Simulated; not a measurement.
# Simulated STM of Mg(0001)-(√3×√3)R30°-H, top site, part 2 of 2

What would an STM show on Mg(0001)-(√3×√3)R30°-H, top site at several biases?

Plane-wave DFT, PBEsol, built-in PAW (the session's first sound run).

So far, work function, upper face (eV): step 2 (relaxation) 4.76; step 3 (band densities for the images) 4.75.

## 4. Another functional: hamiltonian.xc = "r2scan"

This step: plane-wave DFT, r2SCAN, built-in PAW; Tersoff-Hamann images, but for the change named below.

The geometry is kept and the functional is r2SCAN; other changes against the main runs: but for the change named below files.

Contents of input.yaml:

```yaml
crystal:
  lattice:
    - [5.5598830923, 0.0, 0.0]
    - [2.7799415461, 4.815, 0.0]
    - [0.0, 0.0, 26.5736227127]
  atoms:
    - { symbol: Mg, position: [0.0, 0.33333333, 0.3198660601] }
    - { symbol: Mg, position: [0.33333333, 0.66666667, 0.3198660601] }
    - { symbol: Mg, position: [0.66666667, 0.0, 0.3198660601] }
    - { symbol: Mg, position: [0.0, 0.0, 0.4179527993] }
    - { symbol: Mg, position: [0.3333333333, 0.3333333333, 0.4179527993] }
    - { symbol: Mg, position: [0.6666666667, 0.6666666667, 0.4179527993] }
    - { symbol: Mg, position: [0.0, 0.3313403374, 0.5144498294] }
    - { symbol: Mg, position: [0.3313403374, 0.6686596626, 0.5144498294] }
    - { symbol: Mg, position: [0.6686596626, 0.0, 0.5144498294] }
    - { symbol: Mg, position: [0.0, 0.0, 0.6110700944] }
    - { symbol: Mg, position: [0.3333333333, 0.3333333333, 0.610132941] }
    - { symbol: Mg, position: [0.6666666667, 0.6666666667, 0.610132941] }
    - { symbol: H, position: [0.0, 0.0, 0.6779233249] }
kpoints:
  mp_grid: { grid: [12, 12, 1] }
hamiltonian:
  xc: r2scan
scf:
  occupations: { method: fermi_dirac, width: 0.05 }
  convergence: { dr2_threshold: 1.0e-09 }
  n_extra_bands: 26
efield:
  axis: 3
  dipole_correction: true
  ramp_position: 0.97
  ramp_width: 0.06
output:
  band_densities: [{ e_range: [-0.5, 0] }, { e_range: [0, 0.5] }]
  write_potential: true
  write_density: true
  volumetric_format: npy
basis:
  ecutwfc: "600 eV"
```

Started as:

```
$ dft run input.yaml --threads 4 --pin off --max-ram 6144MiB --backend cpu --events-out ev --progress --plain --runs-dir out
```

It took 69 s on 4 threads of Intel Xeon Platinum 8375C at 2.90GHz (Ice Lake), shared host; peak memory 4.7 GiB.

Numbers from this step:

```
energy at zero smearing        : -23129.8461 eV
work function, upper face      : 4.820 eV
work function, lower face      : 3.782 eV
dipole along the normal        : -0.1536 e·Å
decay constant at -0.5 V       : 1.315 Å⁻¹
decay constant at +0.5 V       : 1.280 Å⁻¹
step between the vacuum levels : 1.038 eV
```

Tip height over the top atom over a1 and a2. Constant current at the density 8.704e-06 e/Å^3, sample bias -0.5 V.

Ten even steps from '0' (2.31 Å) to '9' (2.87 Å):
```
99987642100000012467899
99987643100000001346789
89987653210000001235678
78887653210000000123567
67776643210000000012346
45565543210000000001234
33444432110000000000112
12233221100000000000001
00111111000000000000000
00000000000000000000000
00000000000000000000000
00000000000000000000000
00000000000000000000000
00000000000000001111100
10000000000000011222211
21000000000000112333332
33210000000000123445544
54321000000000124566666
76532100000000134567777
87653210000000134678888
98765320000000124578999
99876421000000123578999
99987532100000013467899
```
Columns: a1 from 0 to 0.978; rows upwards: a2 from 0 to 0.978.

Tip height over the top atom over a1 and a2. Constant current at the density 1.255e-05 e/Å^3, sample bias +0.5 V.

Ten even steps from '0' (2.22 Å) to '9' (2.94 Å):
```
99987642100000012467899
99988653200000001356889
99988754210000000235788
88887654210000000124567
67777653210000000012456
55666543210000100001234
34444432100001111000122
12333321100000111000001
01111111000000111100000
00001000000000001000000
00000000000000000000000
00000000000000000000000
00000000000000000000000
00000011100000001111000
00000011110000012222211
21000001110000122344332
43210001110000123455554
55321000000001134566766
76542100000000134677887
87654210000000134678888
98875321000000124678999
99876531000000024578999
99987642100000013568999
```
Columns: a1 from 0 to 0.978; rows upwards: a2 from 0 to 0.978.

The work function comes to 4.82 eV, +0.07 eV from the first level.

## 5. Another functional: hamiltonian.xc = "pbe"

This step: plane-wave DFT, PBE, built-in PAW; Tersoff-Hamann images, but for the change named below.

The geometry is kept and the functional is PBE; other changes against the main runs: but for the change named below files.

input.yaml: that of step 4 with these lines changed.

```diff
@@ -22,3 +22,3 @@
 hamiltonian:
-  xc: r2scan
+  xc: pbe
 scf:
```

Elapsed: 42 s, on 4 threads; peak memory 3.5 GiB; 2.7 min of CPU time.

Numbers from this step:

```
energy at zero smearing        : -23098.8229 eV
work function, upper face      : 4.758 eV
work function, lower face      : 3.684 eV
dipole along the normal        : -0.1589 e·Å
decay constant at -0.5 V       : 1.295 Å⁻¹
decay constant at +0.5 V       : 1.250 Å⁻¹
step between the vacuum levels : 1.074 eV
```

Tip height over the top atom over a1 and a2. Constant current at the density 1.112e-05 e/Å^3, sample bias -0.5 V.

Values in Å, 12 rows by 16 columns, each cell a mean:
```
2.89 2.87 2.81 2.72 2.59 2.45 2.34 2.28 2.27 2.28 2.34 2.45 2.59 2.71 2.82 2.87
2.82 2.83 2.80 2.73 2.63 2.49 2.38 2.30 2.28 2.27 2.29 2.35 2.46 2.58 2.70 2.78
2.67 2.71 2.71 2.67 2.60 2.49 2.39 2.32 2.29 2.28 2.28 2.30 2.34 2.42 2.53 2.62
2.49 2.54 2.56 2.55 2.50 2.43 2.37 2.31 2.29 2.28 2.28 2.28 2.29 2.31 2.37 2.43
2.34 2.37 2.40 2.41 2.39 2.36 2.32 2.29 2.28 2.28 2.28 2.28 2.28 2.28 2.29 2.31
2.27 2.28 2.30 2.31 2.31 2.30 2.28 2.27 2.27 2.27 2.28 2.29 2.29 2.28 2.27 2.27
2.28 2.27 2.27 2.28 2.28 2.28 2.28 2.27 2.27 2.28 2.30 2.32 2.33 2.32 2.31 2.29
2.35 2.31 2.29 2.28 2.28 2.28 2.28 2.28 2.29 2.32 2.36 2.41 2.44 2.44 2.42 2.38
2.51 2.44 2.36 2.31 2.29 2.28 2.28 2.29 2.30 2.35 2.42 2.51 2.57 2.60 2.60 2.56
2.69 2.61 2.50 2.40 2.32 2.29 2.28 2.28 2.30 2.36 2.46 2.57 2.67 2.73 2.75 2.73
2.83 2.77 2.66 2.54 2.41 2.32 2.28 2.27 2.28 2.34 2.44 2.58 2.70 2.79 2.84 2.85
2.89 2.86 2.78 2.66 2.52 2.39 2.31 2.27 2.27 2.31 2.39 2.52 2.66 2.77 2.86 2.89
```
Columns: a1 from 0 to 0.978; rows upwards: a2 from 0 to 0.978.

Tip height over the top atom over a1 and a2. Constant current at the density 1.525e-05 e/Å^3, sample bias +0.5 V.

Ten even steps from '0' (2.24 Å) to '9' (2.94 Å):
```
99987642100000012467899
99988653200000001356789
89987654210000001235688
88887654210000000124567
67776653210000000012456
55666543210000000001234
34444432110000000000122
12333321100000000000001
01112111000000000000000
00001100000000000000000
00000000000000000000000
00000000000000000000000
00000000000000000000000
00000000000000001111100
10000000000000112222211
21000000000000122344332
43210000000001123455554
54321000000001134566666
76542100000001234677877
87654210000000134678888
98865321000000124678999
99876531000000024578999
99987542100000013567899
```
Columns: a1 from 0 to 0.978; rows upwards: a2 from 0 to 0.978.

The work function comes to 4.76 eV, +0.01 eV from the first level.

## 6. The same run with other settings

This step: plane-wave DFT, PBEsol, built-in PAW; Tersoff-Hamann images.

A run with a changed input: it repeats the earlier run that gave the images with kpoints.mp_grid.grid from [12, 12, 1] to [3, 3, 1]; its output block differs too.

input.yaml: that of step 5 with these lines changed.

```diff
@@ -20,5 +20,5 @@
 kpoints:
-  mp_grid: { grid: [12, 12, 1] }
+  mp_grid: { grid: [3, 3, 1] }
 hamiltonian:
-  xc: pbe
+  xc: pbesol
 scf:
```

The job ended after 11 s (4 threads; peak memory 1.7 GiB; 41 s of CPU time).

| quantity | this run | earlier run | difference |
| --- | --- | --- | --- |
| work function, upper face (eV) | 4.799 | 4.751 | 0.047 |
| work function, lower face (eV) | 3.754 | 3.730 | 0.024 |
| dipole along the normal (e·Å) | -0.1546 | -0.1511 | -0.0035 |
| decay constant at -0.5 V (Å⁻¹) | 1.235 | 1.294 | -0.059 |
| corrugation at -0.5 V, setpoint from 2.5 Å (Å) | 0.2006 | 0.6244 | -0.42 |
| decay constant at +0.5 V (Å⁻¹) | 1.298 | 1.249 | 0.049 |
| corrugation at +0.5 V, setpoint from 2.5 Å (Å) | 0.9262 | 0.7006 | 0.23 |

What moves beyond 0.01 in its unit (for the dipole 0.5 % and 5e-5 e·Å, for corrugations under 0.1 Å a tenth of their size): corrugation at -0.5 V, setpoint from 2.5 Å (-0.424 Å), corrugation at +0.5 V, setpoint from 2.5 Å (+0.226 Å), decay constant at -0.5 V (-0.059 Å⁻¹), decay constant at +0.5 V (+0.0491 Å⁻¹) and work function, upper face (+0.0473 eV), among others.

The change shows in the results, which are not taken further.

## 7. The same run with other settings

An input spoilt on purpose, to show how the run answers: it repeats the earlier run that gave the images with crystal.lattice to [[10.50665619, 0.0, 0.0], [5.2533281, 9.09903117, 0.0], [0.0, 0.0, 50.21686841]], and scf.max_iter set to 80; its output block differs too.

The cell differs from the one that the last finished run ended in (a 5.560 → 10.507 Å, b 5.560 → 10.507 Å, c 26.574 → 50.217 Å).

input.yaml: that of step 6 with these lines changed.

```diff
@@ -2,5 +2,5 @@
   lattice:
-    - [5.5598830923, 0.0, 0.0]
-    - [2.7799415461, 4.815, 0.0]
-    - [0.0, 0.0, 26.5736227127]
+    - [10.50665619, 0.0, 0.0]
+    - [5.2533281, 9.09903117, 0.0]
+    - [0.0, 0.0, 50.21686841]
   atoms:
@@ -20,3 +20,3 @@
 kpoints:
-  mp_grid: { grid: [3, 3, 1] }
+  mp_grid: { grid: [12, 12, 1] }
 hamiltonian:
@@ -27,2 +27,3 @@
   n_extra_bands: 26
+  max_iter: 80
 efield:
```

It took 4.6 s on 4 threads; peak memory 0.8 GiB.

The program refused the input before any cycle.

The fault put into the input: a lattice typed in bohr.

## 8. What came out

| Property | Result |
| --- | --- |
| work function | 4.75 eV |
| filled states, sample bias -0.1 V, setpoint the mean density at 2.5 Å | corrugation 0.15 Å, highest over Mg |
| filled states, sample bias -0.1 V, setpoint the mean density at 4 Å | corrugation 0.23 Å, highest over Mg |
| filled states, sample bias -0.5 V, setpoint the mean density at 2.5 Å | corrugation 0.62 Å, highest over H |
| filled states, sample bias -0.5 V, setpoint the mean density at 4 Å | corrugation 0.41 Å, highest over H |
| filled states, sample bias -1 V, setpoint the mean density at 2.5 Å | corrugation 0.66 Å, highest over H |
| filled states, sample bias -1 V, setpoint the mean density at 4 Å | corrugation 0.45 Å, highest over H |
| empty states, sample bias +0.1 V, setpoint the mean density at 2.5 Å | corrugation 0.63 Å, highest over H |
| empty states, sample bias +0.1 V, setpoint the mean density at 4 Å | corrugation 0.40 Å, highest over H |
| empty states, sample bias +0.5 V, setpoint the mean density at 2.5 Å | corrugation 0.70 Å, highest over H |
| empty states, sample bias +0.5 V, setpoint the mean density at 4 Å | corrugation 0.47 Å, highest over H |
| empty states, sample bias +1 V, setpoint the mean density at 2.5 Å | corrugation 0.55 Å, highest over H |
| empty states, sample bias +1 V, setpoint the mean density at 4 Å | corrugation 0.31 Å, highest over H |

In words: The bright spots lie over Mg or, by bias and height, over H in the filled states and over H in the empty states, with corrugations from 0.15 to 0.70 Å. Between 3 and 5 Å the density falls as exp(−2κz) with κ from 1.19 to 1.31 Å⁻¹, so the current drops by a factor of 11 to 14 per ångström. Windows of 0.1 eV or less hold few states of the mesh, so their images are sensitive to sampling. The Tersoff-Hamann model takes an s-wave tip and leaves out forces between tip and sample. Images nearer than 3 Å are at the edge of what it can describe. The in-plane cell was held at the value typed in, not relaxed.

[Logs are printed without paths, hosts, clocks, repeated set-up lines and the standing remarks that a program may print on its own settings, such as how far it seeks lower states.]

[Hosts, paths, dates, database ids (printed as entryN), source tags and the programs' standing remarks are cut or masked in the printed files.]
